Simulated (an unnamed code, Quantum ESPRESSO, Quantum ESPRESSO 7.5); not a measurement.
## The work function of Ti(0001), 4 layers, one monolayer of Pt on top sites, level by level

How much energy does it take to lift an electron out of Ti(0001), 4 layers, one monolayer of Pt on top sites, and how far do the settings matter?

Program: Quantum ESPRESSO 7.5. Level of theory: plane-wave DFT, PBE, GBRV ultrasoft pseudopotentials (geometry and cross-check by the unnamed code with PAW datasets; geometry under PBE). Results are calculated unless marked as measured.

### 1. Set-up

The cell holds 5 atoms: 4 Ti and 1 Pt. Cell: a = 2.950 Å, b = 2.950 Å, c = 26.027 Å, α = 90.0°, β = 90.0°, γ = 60.0°. It derives from Ti. Vacuum lies along c.

### 2. Relaxation with the unnamed code

A relaxation in the unnamed code fixes the structure of this slab for the runs on it.

File input.yaml:

```yaml
crystal:
  lattice:
    - [2.95, 0.0, 0.0]
    - [1.475, 2.5547749412, 0.0]
    - [0.0, 0.0, 26.0269]
  atoms:
    - { symbol: Ti, position: [0.6666666667, 0.6666666667, 0.3189008295] }
    - { symbol: Ti, position: [0.0, 0.0, 0.4088961805] }
    - { symbol: Ti, position: [0.6666666667, 0.6666666667, 0.4988915315] }
    - { symbol: Ti, position: [0.0, 0.0, 0.5888868824] }
    - { symbol: Pt, position: [0.0, 0.0, 0.702615371] }
kpoints:
  mp_grid: { grid: [12, 12, 1] }
hamiltonian:
  xc: pbe
scf:
  occupations: { method: fermi_dirac, width: 0.1 }
  convergence: { dr2_threshold: 1.0e-08 }
efield:
  axis: 3
  dipole_correction: true
  ramp_position: 0.97
  ramp_width: 0.04
relax:
  f_tol: 0.01
  constraints: [{ sites: [0, 1] }]
output:
  write_potential: true
  write_density: true
  volumetric_format: npy
```

Command:

```console
$ dft run input.yaml --threads 4 --pin off --max-ram 8192MiB --backend cpu --events-out ev --progress --plain --runs-dir out
```

Numbers of over 12 decimals in the logs are rounded to 6 here.

The log of the run:

```text
Engine: dft, x86_64-unknown-linux-gnu
Pseudopotentials: kind: paw
Pseudopotential: Ti, paw, valence charge 12, recommended cutoff 420 eV (normal), Ti.paw
Pseudopotential: Pt, paw, valence charge 18, recommended cutoff 420 eV (normal), Pt.paw
Functional definition: PBE
  parameter kappa = 0.804
  parameter beta = 0.066725
  exchange = pbe_x(kappa = kappa, mu = beta*pi^2/3)
  correlation = pbe_c(beta = beta)
Crystal: 5 atoms, lattice volume = 196.154 Å³
Basis set: ecut = 420 eV, 3783 PW (Γ), exchange–correlation on 40×40×360 points (8 copies of the dense FFT grid, shifted against one another)
Bands: 40, of which v1, the nominal top of the filled ones, is band 33 counted from 1 (32 counted from 0)
Symmetry: 6 space group operations
Space group: P3m1 (ITA 156), of the structure as read, at distance tolerance 5.8e-5 Å
k-points: 19 of 144 (time reversal used)
Non-local potential: Ti, projectors of the file, l = 0: 3, l = 1: 2, l = 2: 3, l = 3: 1
Non-local potential: Pt, projectors of the file, l = 0: 3, l = 1: 2, l = 2: 2, l = 3: 1
PAW form: soft (Blöchl's): semilocal exchange-correlation on the pseudo side does not see the compensation charge
PAW one-centre angular grid: Ti, 590 points (default); XC on 64 Gauss nodes
PAW one-centre angular grid: Pt, 590 points (default); XC on 64 Gauss nodes
Initial density: superposition of atomic densities (neutral atoms: chi_scale 0, normalization atom), corrected by the library's trained network
Initial wavefunctions: pseudopotential atomic-orbital guess
Functional: x = pbe(κ = 0.804, μ = 0.219515), c = pbe(β = 0.066725)
SCF iter   1: F=—  HF=-22519.856360 eV  |F-HF|=—  |Δ(HF+E_count)|=         —  Δρ=9.33e-3  dr2=2.13e0  ethr=1.77e-3  p=-0.046 e·Å  D=-4.27e-2 V/Å  ΔV_dip=1.11 eV  dr2_dipole=7.45e-2  V_vac-E_F(+/−)=5.14/4.02 eV  ⟨swp⟩=8.0  Hψ=3203  notcnv=0
efield: sawtooth ramp at fractional position 0.9700 (set: `efield.ramp_position`, or a place that a band, a saddle search or an elastic batch's reference lends), width 0.0400; the density the first Hamiltonian is built on has a dipole p = -0.046 e·Å; the dipole correction subtracts the counter field D = -4.27e-2 V/Å, which shifts the + side's vacuum level by +1.11 eV against the − side's; the planar-averaged density in the ramp window peaks in size at 1.1e-4 e/Å³
preconditioner: auto → LDOS  [metal: Δε(μ)=0.031 eV  Ē_g=2.606 eV  σ=0.100 eV  W_gap=0.08  n_scr=18 (ndim 8)  ℏωp=13.5 eV  f_vac=0.472  D(μ)=7.98/eV (n_scr^D=76)  β→1.0]
SCF iter   2: F=—  HF=-22519.819485 eV  |F-HF|=—  |Δ(HF+E_count)|=   3.69e-2  Δρ=3.62e-3  dr2=8.73e-2  ethr=1.77e-3  p=-0.059 e·Å  D=-5.44e-2 V/Å  ΔV_dip=1.42 eV  dr2_dipole=6.61e-3  V_vac-E_F(+/−)=5.78/4.36 eV  ⟨swp⟩=1.7  Hψ=969  notcnv=0
SCF iter   3: F=—  HF=-22519.812537 eV  |F-HF|=—  |Δ(HF+E_count)|=   6.95e-3  Δρ=1.59e-3  dr2=3.48e-2  ethr=1.32e-4  p=-0.042 e·Å  D=-3.86e-2 V/Å  ΔV_dip=1.00 eV  dr2_dipole=8.85e-4  V_vac-E_F(+/−)=5.36/4.36 eV  ⟨swp⟩=2.9  Hψ=1359  notcnv=0
SCF iter   4: F=—  HF=-22519.809237 eV  |F-HF|=—  |Δ(HF+E_count)|=   3.30e-3  Δρ=4.98e-4  dr2=1.77e-3  ethr=5.27e-5  p=-0.048 e·Å  D=-4.45e-2 V/Å  ΔV_dip=1.16 eV  dr2_dipole=1.91e-4  V_vac-E_F(+/−)=5.53/4.37 eV  ⟨swp⟩=2.2  Hψ=995  notcnv=0
SCF iter   5: F=—  HF=-22519.809174 eV  |F-HF|=—  |Δ(HF+E_count)|=   6.26e-5  Δρ=1.78e-4  dr2=2.38e-4  ethr=2.68e-6  p=-0.048 e·Å  D=-4.39e-2 V/Å  ΔV_dip=1.14 eV  dr2_dipole=7.26e-5  V_vac-E_F(+/−)=5.53/4.38 eV  ⟨swp⟩=2.2  Hψ=1054  notcnv=0
SCF iter   6: F=—  HF=-22519.809216 eV  |F-HF|=—  |Δ(HF+E_count)|=   4.19e-5  Δρ=5.50e-5  dr2=9.73e-6  ethr=3.61e-7  p=-0.047 e·Å  D=-4.38e-2 V/Å  ΔV_dip=1.14 eV  dr2_dipole=5.25e-6  V_vac-E_F(+/−)=5.53/4.39 eV  ⟨swp⟩=1.8  Hψ=839  notcnv=0
SCF iter   7: F=—  HF=-22519.809282 eV  |F-HF|=—  |Δ(HF+E_count)|=   6.63e-5  Δρ=2.39e-5  dr2=2.70e-6  ethr=1.47e-8  p=-0.047 e·Å  D=-4.36e-2 V/Å  ΔV_dip=1.13 eV  dr2_dipole=6.36e-8  V_vac-E_F(+/−)=5.53/4.39 eV  ⟨swp⟩=2.8  Hψ=1229  notcnv=0
SCF iter   8: F=—  HF=-22519.809283 eV  |F-HF|=—  |Δ(HF+E_count)|=   8.23e-7  Δρ=9.16e-6  dr2=4.34e-7  ethr=4.08e-9  p=-0.047 e·Å  D=-4.35e-2 V/Å  ΔV_dip=1.13 eV  dr2_dipole=8.54e-8  V_vac-E_F(+/−)=5.53/4.39 eV  ⟨swp⟩=2.1  Hψ=1012  notcnv=0
SCF iter   9: F=—  HF=-22519.809283 eV  |F-HF|=—  |Δ(HF+E_count)|=   2.20e-7  Δρ=3.50e-6  dr2=5.10e-8  ethr=6.57e-10  p=-0.047 e·Å  D=-4.35e-2 V/Å  ΔV_dip=1.13 eV  dr2_dipole=1.24e-8  V_vac-E_F(+/−)=5.53/4.40 eV  ⟨swp⟩=2.2  Hψ=1101  notcnv=0
SCF iter  10: F=-22519.809283 eV  HF=-22519.809283 eV  |F-HF|=1.83e-9  |Δ(HF+E_count)|=   1.06e-8  Δρ=1.07e-6  dr2=6.09e-9  ethr=1.52e-11  p=-0.047 e·Å  D=-4.35e-2 V/Å  ΔV_dip=1.13 eV  dr2_dipole=1.76e-9  V_vac-E_F(+/−)=5.53/4.40 eV  ⟨swp⟩=9.9  Hψ=5294  notcnv=0
SCF 1 converged in 10 iterations: F = -22519.809283 eV  dr2 = 6.09e-9
  greatest PAW one-centre occupation: 1.000 electrons in one spin orbital (limit 2), on the Pt atom at site 4 (counted from 0), in its partial waves of l = 0
relax step   1: F+E_penalty+E_count = -22519.80928316 eV  Δ(F+E_penalty+E_count) = +0.000e0 eV  max|allowed force component| = 1.788e0 eV/Å  Δτ_max = 0.0000 Å  (10 SCF iters, accepted)
Initial density: handed on by an earlier stage of this run
Initial wavefunctions: those handed on with the density
SCF iter   1: F=—  HF=-22520.523131 eV  |F-HF|=—  |Δ(HF+E_count)|=         —  Δρ=1.98e-2  dr2=2.85e0  ethr=3.10e-3  p=-0.047 e·Å  D=-4.35e-2 V/Å  ΔV_dip=1.13 eV  dr2_dipole=4.36e-1  V_vac-E_F(+/−)=5.48/4.35 eV  ⟨swp⟩=4.8  Hψ=1890  notcnv=0
efield: sawtooth ramp at fractional position 0.9700 (set: `efield.ramp_position`, or a place that a band, a saddle search or an elastic batch's reference lends), width 0.0400; the density the first Hamiltonian is built on has a dipole p = -0.047 e·Å; the dipole correction subtracts the counter field D = -4.35e-2 V/Å, which shifts the + side's vacuum level by +1.13 eV against the − side's; the planar-averaged density in the ramp window peaks in size at 9.6e-6 e/Å³
preconditioner: auto → LDOS  [metal: Δε(μ)=0.029 eV  Ē_g=2.657 eV  σ=0.100 eV  W_gap=0.07  n_scr=18 (ndim 8)  ℏωp=13.5 eV  f_vac=0.478  D(μ)=8.05/eV (n_scr^D=76)  β→1.0]
SCF iter   2: F=—  HF=-22520.417342 eV  |F-HF|=—  |Δ(HF+E_count)|=   1.06e-1  Δρ=9.97e-3  dr2=7.18e-1  ethr=3.10e-3  p=-0.018 e·Å  D=-1.64e-2 V/Å  ΔV_dip=0.43 eV  dr2_dipole=2.55e-1  V_vac-E_F(+/−)=4.83/4.41 eV  ⟨swp⟩=2.0  Hψ=1254  notcnv=0
[...]
SCF iter   6: F=—  HF=-22520.645287 eV  |F-HF|=—  |Δ(HF+E_count)|=   7.54e-6  Δρ=6.92e-5  dr2=2.04e-5  ethr=1.39e-6  p=-0.010 e·Å  D=-9.58e-3 V/Å  ΔV_dip=0.25 eV  dr2_dipole=8.30e-6  V_vac-E_F(+/−)=4.64/4.39 eV  ⟨swp⟩=2.1  Hψ=1039  notcnv=0
SCF iter   7: F=—  HF=-22520.645292 eV  |F-HF|=—  |Δ(HF+E_count)|=   5.73e-6  Δρ=2.47e-5  dr2=9.72e-7  ethr=3.09e-8  p=-0.011 e·Å  D=-9.74e-3 V/Å  ΔV_dip=0.25 eV  dr2_dipole=1.56e-7  V_vac-E_F(+/−)=4.65/4.39 eV  ⟨swp⟩=3.1  Hψ=1156  notcnv=0
SCF iter   8: F=—  HF=-22520.645334 eV  |F-HF|=—  |Δ(HF+E_count)|=   4.14e-5  Δρ=6.52e-6  dr2=9.59e-8  ethr=1.47e-9  p=-0.011 e·Å  D=-9.75e-3 V/Å  ΔV_dip=0.25 eV  dr2_dipole=6.25e-10  V_vac-E_F(+/−)=4.65/4.39 eV  ⟨swp⟩=2.7  Hψ=1411  notcnv=0
SCF iter   9: F=—  HF=-22520.645334 eV  |F-HF|=—  |Δ(HF+E_count)|=   2.77e-7  Δρ=1.92e-6  dr2=1.14e-8  ethr=1.52e-11  p=-0.011 e·Å  D=-9.76e-3 V/Å  ΔV_dip=0.25 eV  dr2_dipole=2.59e-9  V_vac-E_F(+/−)=4.65/4.39 eV  ⟨swp⟩=10.1  Hψ=5528  notcnv=0
SCF iter  10: F=-22520.645334 eV  HF=-22520.645334 eV  |F-HF|=1.31e-8  |Δ(HF+E_count)|=   3.77e-9  Δρ=4.78e-7  dr2=8.18e-10  ethr=1.52e-11  p=-0.011 e·Å  D=-9.76e-3 V/Å  ΔV_dip=0.25 eV  dr2_dipole=6.62e-11  V_vac-E_F(+/−)=4.65/4.39 eV  ⟨swp⟩=8.8  Hψ=4530  notcnv=0
SCF 3 converged in 10 iterations: F = -22520.645334 eV  dr2 = 8.18e-10
relax step   3: F+E_penalty+E_count = -22520.64533407 eV  Δ(F+E_penalty+E_count) = -2.777e-1 eV  max|allowed force component| = 6.115e-1 eV/Å  Δτ_max = 0.1994 Å  (10 SCF iters, accepted)
[...]
relax step   4: F+E_penalty+E_count = -22520.72970735 eV  Δ(F+E_penalty+E_count) = -8.437e-2 eV  max|allowed force component| = 1.447e-1 eV/Å  Δτ_max = 0.1976 Å  (11 SCF iters, accepted)
[...]
relax step   5: F+E_penalty+E_count = -22520.74079559 eV  Δ(F+E_penalty+E_count) = -1.109e-2 eV  max|allowed force component| = 5.785e-2 eV/Å  Δτ_max = 0.1240 Å  (10 SCF iters, accepted)
SCF iter   1: F=—  HF=-22520.741075 eV  |F-HF|=—  |Δ(HF+E_count)|=         —  Δρ=6.32e-4  dr2=3.32e-3  ethr=7.89e-5  p=-0.011 e·Å  D=-9.69e-3 V/Å  ΔV_dip=0.25 eV  dr2_dipole=1.66e-5  V_vac-E_F(+/−)=4.67/4.42 eV  ⟨swp⟩=1.5  Hψ=1095  notcnv=0
efield: sawtooth ramp at fractional position 0.9700 (set: `efield.ramp_position`, or a place that a band, a saddle search or an elastic batch's reference lends), width 0.0400; the density the first Hamiltonian is built on has a dipole p = -0.011 e·Å; the dipole correction subtracts the counter field D = -9.69e-3 V/Å, which shifts the + side's vacuum level by +0.25 eV against the − side's; the planar-averaged density in the ramp window peaks in size at 2.0e-6 e/Å³
preconditioner: auto → LDOS  [metal: Δε(μ)=0.019 eV  Ē_g=3.058 eV  σ=0.100 eV  W_gap=0.05  n_scr=18 (ndim 8)  ℏωp=13.5 eV  f_vac=0.497  D(μ)=6.82/eV (n_scr^D=50)  β→1.0]
SCF iter   2: F=—  HF=-22520.740988 eV  |F-HF|=—  |Δ(HF+E_count)|=   8.67e-5  Δρ=4.32e-4  dr2=9.28e-4  ethr=5.04e-6  p=-0.011 e·Å  D=-9.89e-3 V/Å  ΔV_dip=0.26 eV  dr2_dipole=8.27e-5  V_vac-E_F(+/−)=4.67/4.42 eV  ⟨swp⟩=2.0  Hψ=990  notcnv=0
SCF iter   3: F=—  HF=-22520.740942 eV  |F-HF|=—  |Δ(HF+E_count)|=   4.69e-5  Δρ=9.21e-5  dr2=4.21e-5  ethr=1.41e-6  p=-0.011 e·Å  D=-9.90e-3 V/Å  ΔV_dip=0.26 eV  dr2_dipole=5.20e-9  V_vac-E_F(+/−)=4.67/4.42 eV  ⟨swp⟩=2.0  Hψ=893  notcnv=0
SCF iter   4: F=—  HF=-22520.740947 eV  |F-HF|=—  |Δ(HF+E_count)|=   5.15e-6  Δρ=2.14e-5  dr2=2.78e-6  ethr=6.38e-8  p=-0.011 e·Å  D=-9.94e-3 V/Å  ΔV_dip=0.26 eV  dr2_dipole=1.77e-7  V_vac-E_F(+/−)=4.67/4.42 eV  ⟨swp⟩=2.1  Hψ=1041  notcnv=0
SCF iter   5: F=—  HF=-22520.740990 eV  |F-HF|=—  |Δ(HF+E_count)|=   4.31e-5  Δρ=6.73e-6  dr2=2.23e-7  ethr=4.22e-9  p=-0.011 e·Å  D=-9.90e-3 V/Å  ΔV_dip=0.26 eV  dr2_dipole=1.67e-9  V_vac-E_F(+/−)=4.67/4.42 eV  ⟨swp⟩=3.0  Hψ=1142  notcnv=0
SCF iter   6: F=—  HF=-22520.740990 eV  |F-HF|=—  |Δ(HF+E_count)|=   9.45e-8  Δρ=2.53e-6  dr2=2.47e-8  ethr=3.38e-10  p=-0.011 e·Å  D=-9.92e-3 V/Å  ΔV_dip=0.26 eV  dr2_dipole=3.13e-9  V_vac-E_F(+/−)=4.67/4.42 eV  ⟨swp⟩=2.8  Hψ=1071  notcnv=0
SCF iter   7: F=-22520.740990 eV  HF=-22520.740990 eV  |F-HF|=5.18e-9  |Δ(HF+E_count)|=   3.06e-8  Δρ=9.29e-7  dr2=3.57e-9  ethr=1.52e-11  p=-0.011 e·Å  D=-9.92e-3 V/Å  ΔV_dip=0.26 eV  dr2_dipole=5.36e-10  V_vac-E_F(+/−)=4.67/4.42 eV  ⟨swp⟩=9.6  Hψ=5063  notcnv=0
SCF 6 converged in 7 iterations: F = -22520.740990 eV  dr2 = 3.57e-9
relax step   6: F+E_penalty+E_count = -22520.74098995 eV  Δ(F+E_penalty+E_count) = -1.944e-4 eV  max|allowed force component| = 1.843e-3 eV/Å  Δτ_max = 0.0075 Å  (7 SCF iters, accepted)
NSCF: frozen V_eff on 19 k-points
the band table was solved once a step of the walk had ended and its energy, with any forces and stress, was formed, with the checks that follow a solve (3224 applications of the Hamiltonian). They found nothing against the state; the energy, forces and stress were not computed again (output.eigenvalues in the input reference)
WARN: The input density's exchange-correlation potential varies sharply where the density is thin. Do not read a vacuum level from v_tot or v_xc, or from such a field of the output density. On a cell that repeats whose density bears no net charge and no dipole along the vacuum's axis use v_es (v_loc + v_h of the components); under efield.dipole_correction with no amplitude use v_es + v_field, which holds any external [...]
SCF converged after 7 iterations
Free energy (F): -22520.740990 eV
Harris-Foulkes:  -22520.740990 eV  (|F-HF|=5.18e-9)
Internal energy: -22520.517197 eV  (E = F + TS)
E sigma→0 (E₀):  -22520.629094 eV
Entropy (-TS):   -0.223793 eV (-44.759 meV/atom)
Fermi energy:    4.024782 eV
Dipole field:    D = -0.009886 V/Å  (p = -0.010717 e·Å, saw-weighted, corrected)
Work function:   Φ+ = 4.6729 eV   Φ− = 4.4156 eV
Levels:          The Fermi level and band energies are counted from a zero that moves with the ramp; work functions are not
--- Per-component energies (eV) ---
  E_band       = -1548.744966
  E_kinetic    = 1722.789591
  E_local      = -72883.272729  (includes V_loc(G=0)·N_el)
  E_nonlocal   = 233.723036
  E_hartree    = 35568.498287
  E_xc         = -648.355918
  E_vxc        = -785.979696  (∫ρ·V_xc dr)
  E_paw        = -13644.968414  (= ΣΔE_a)
  E_vpaw       = -973.415247  (= ΣTr[D̂ρ^β])
  E_aug_tail   = 0.000675  (compensation charges beyond the density's cutoff)
  E_efield     = 0.000053  (sawtooth field / dipole correction)
  E_vefield    = 0.412403  (∫n·V_field dr)
  E_ewald      = 27131.068221
  E_smearing   = -0.223793  (= −TS)
  E_closure    = -0.000000  (closes the sum)
  Σ components = -22520.740990   (vs F -22520.740990, Δ=0.00e0)
--- Forces (eV/Å), atoms counted from 1 ---
  atom   1  Ti     0.00000000     0.00000000     0.55699457
  atom   2  Ti    -0.00000000    -0.00000000    -0.55694346
  atom   3  Ti    -0.00000000     0.00000000    -0.00081390
  atom   4  Ti    -0.00000000    -0.00000000     0.00184324
  atom   5  Pt     0.00000000    -0.00000000    -0.00109532
  max |Σ_I F_I| component: 1.49e-5 eV/Å
--- Band table (eV; the first three rows and the last of 19) ---
  k-point 0: bands = [... 29 lower, 2.3613, 3.9329, 4.3642, 4.4674, 4.6979, 4.6979, 4.7748, 4.7748, ... 3 higher]
  k-point 1: bands = [... 29 lower, 2.3261, 3.8936, 4.1766, 4.3748, 4.5708, 4.5926, 4.8034, 4.8225, ... 3 higher]
  k-point 2: bands = [... 29 lower, 2.2347, 3.6264, 3.8177, 4.1030, 4.2636, 4.4084, 4.6975, 4.8599, ... 3 higher]
  k-point 18: bands = [... 29 lower, 2.8306, 3.3408, 3.5473, 3.9796, 3.9913, 4.1319, 4.3126, 4.7984, ... 3 higher]
--- Relaxed structure (6 steps of the walk, 6 accepted, 0 SCFs on fresh bases) ---
  F+E_penalty+E_count = -22520.74098995 eV   max|allowed force component| = 1.843e-3 eV/Å
  atoms:
    - { symbol: Ti, position: [0.666667, 0.666667, 0.3189008295] }
    - { symbol: Ti, position: [0, 0, 0.408896] }
    - { symbol: Ti, position: [0.666667, 0.666667, 0.499747] }
    - { symbol: Ti, position: [-2.056415931479687e-18, 0, 0.587069] }
    - { symbol: Pt, position: [-3.016642417568928e-17, 0, 0.675944] }
```

Elapsed: 38 s, on 4 threads of Intel Xeon at 2.70GHz, shared host; peak memory 0.59 GiB; 2.1 min of CPU time.

The steps of the relaxation:

```
step  energy less that of the first step (eV)  largest force component (eV/Å)
   1                                   0.0000                          1.7883
   2                                  -0.5583                          1.6539
   3                                  -0.8361                          0.6115
   4                                  -0.9204                          0.1447
   5                                  -0.9315                          0.0578
   6                                  -0.9317                          0.0018
```

Forces are held to the 6 operations that the run works with; a distortion that breaks them can't arise in this run.

The atoms that moved most (Å):

```
atom     dx     dy      dz  length
 Pt5  0.000  0.000  -0.694   0.694
 Ti4  0.000  0.000  -0.047   0.047
 Ti3  0.000  0.000   0.022   0.022
```

The relaxation lowers the energy by 186 meV an atom. Held were the atoms numbered 1 and 2; the forces quoted are those on the free ones.

Read from the output:

| Property | Result |
| --- | --- |
| free energy | -22520.7410 eV |
| energy at zero smearing | -22520.6291 eV |
| smearing term TS | 0.2238 eV |
| Fermi energy | 4.025 eV |
| symmetry operations | 6 |
| work function of the upper face | 4.673 eV |
| work function of the lower face | 4.416 eV |
| dipole along the normal | -0.01072 e·Å |

[end of part 1 of 6]

[Logs are printed without paths, hosts, clocks, repeated set-up lines and the standing remarks that a program may print on its own settings, such as how far it seeks lower states.]

[Hosts, paths, dates, database ids (printed as entryN), source tags and the programs' standing remarks are cut or masked in the printed files.]

[Maps of the electrostatic potential energy from the unnamed code leave out the sawtooth potential of an applied field or a dipole correction, so their vacuum need not be flat; planar profiles and work functions include it.]
